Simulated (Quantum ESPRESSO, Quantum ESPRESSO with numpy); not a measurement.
## ZnH2 (invented, CdI2 type): electron mobility, acoustic against temperature, fitted and tested on a withheld row

System: ZnH2 (invented, CdI2 type), 1 Zn and 2 H in the cell, space group P-3m1. Cell as run: a = 2.739, b = 2.739, c = 4.262 Å, angles 90.0, 90.0, 120.0°, 3 atoms. From the study “What limits the mobility in ZnH2 (invented, CdI2 type)”.

Method: DFT PBEsol, scalar-relativistic, plane waves, GBRV ultrasoft pseudopotentials (Quantum ESPRESSO 7.5). Settings shared by all rows: cutoff 45 Ry, fixed occupations. The relaxation-time mobilities include in-scattering, computed again from the inputs after a first pass without it. The continuum model cannot tell whether a carrier traps itself on a few atoms, as holes do in many halides and oxides. Two models stand side by side: the polaron model dresses the carrier and counts polar modes alone, while the relaxation-time model keeps the bare mass and adds acoustic and impurity scattering, so their mobilities need not agree. Hellwarth's formula also reads low where kT is well under the phonon energy, by about 3kT/2ħω. These are closed-form models on parabolic, isotropic bands, good for trends.

Models at n = N_ionised = 1e16 cm^-3; no intervalley or optical deformation scattering.

Results; the value marked ? is withheld:

```
temperature (K)  electron mobility, acoustic (cm²/Vs)
            100                                  9300
            150                                  5060
            200                                  3290
            300                                  1790
            400                                     ?
            500                                   832
            700                                   502
```

What electron mobility, acoustic should the row at temperature = 400 K hold? Fit a suitable law to the other rows.

**Law.** Phonon-limited mobilities often follow a power of the temperature over a limited range, a straight line of ln μ against ln T. Only rows from 200 K up are used. In symbols, ln μ = c0 + c1 ln T, with electron mobility, acoustic in cm²/Vs.

**Fit.** Least squares on 4 rows: the means are 5.94195 for ln T and 7.13275 for ln μ; the sums about the means are Sxx = 0.916402 and Sxy = -1.3751. So c1 = Sxy/Sxx = -1.5005 and c0 = 7.13275 − c1 × 5.94195 = 16.049.

```
temperature (K)    ln T    ln μ  computed     fit  computed − fit
            200  5.2983  8.0986      3290  3290.8            -0.8
            300  5.7038  7.4900      1790  1790.9            -0.9
            500  6.2146  6.7238       832   832.1            -0.1
            700  6.5511  6.2186       502   502.2            -0.2
```

The exponent is c1 = -1.5, so μ goes as T^-1.5 over this range. This recovers the T^(−3/2) law that the deformation-potential formula has built in.

**Prediction.** At temperature = 400 K, ln T = 5.9915, the fit gives ln μ = 7.0588, so the law predicts 1163.0 cm²/Vs. The computed value is 1160 cm²/Vs, 3.0 below the prediction (0.3 % of it). The row lies between fitted rows, so this is an interpolation.

Measured cost of this study's runs, whether or not they are used above (PBEsol, ZnH2, 3 atoms, cutoff 45 Ry), on shared hosts:

| program | run | k-mesh | dense mesh | hardware | runs | wall time |
| --- | --- | --- | --- | --- | --- | --- |
| Quantum ESPRESSO's pw.x | SCF | 6×6×4 | – | 4 MPI ranks of Arm Neoverse V1 | 1 | 2.5 s |
| Quantum ESPRESSO's pw.x | cell relaxation | 9×9×6 | – | 4 MPI ranks of Arm Neoverse V1 | 1 | 91 s |
| Quantum ESPRESSO's pw.x | SCF | 9×9×6 | – | 4 MPI ranks of Arm Neoverse V1 | 1 | 4.8 s |
| Quantum ESPRESSO's pw.x | states at fixed density | 18×18×10 | 18×18×10 | 4 MPI ranks of Arm Neoverse V1 | 1 | 11 s |
| Quantum ESPRESSO's pw.x | bands at fixed density | – | – | 4 MPI ranks of Arm Neoverse V1 | 10 | 1 to 5 s each |
| Quantum ESPRESSO's pw.x | relaxation of atoms | 9×9×4 | – | 4 MPI ranks of Arm Neoverse V1 | 6 | 12 to 24 s each |
| Quantum ESPRESSO's ph.x | phonons by linear response | 9×9×6 | – | 4 MPI ranks of Arm Neoverse V1 | 1 | 1.8 min |
| Quantum ESPRESSO's dynmat.x | zone-centre modes, IR and Raman | 9×9×6 | – | 1 thread of Arm Neoverse V1 | 3 | 0.45 to 0.46 s each |

Each time is that of one step. Some steps read the files of earlier runs, which need not all be listed here.

[Launcher and loader lines and one remark on files are left out of these logs.]

[Logs are printed without paths, hosts, clocks, repeated set-up lines and the standing remarks that a program may print on its own settings, such as how far it seeks lower states.]

[Hosts, paths, dates, database ids (printed as entryN), source tags and the programs' standing remarks are cut or masked in the printed files.]
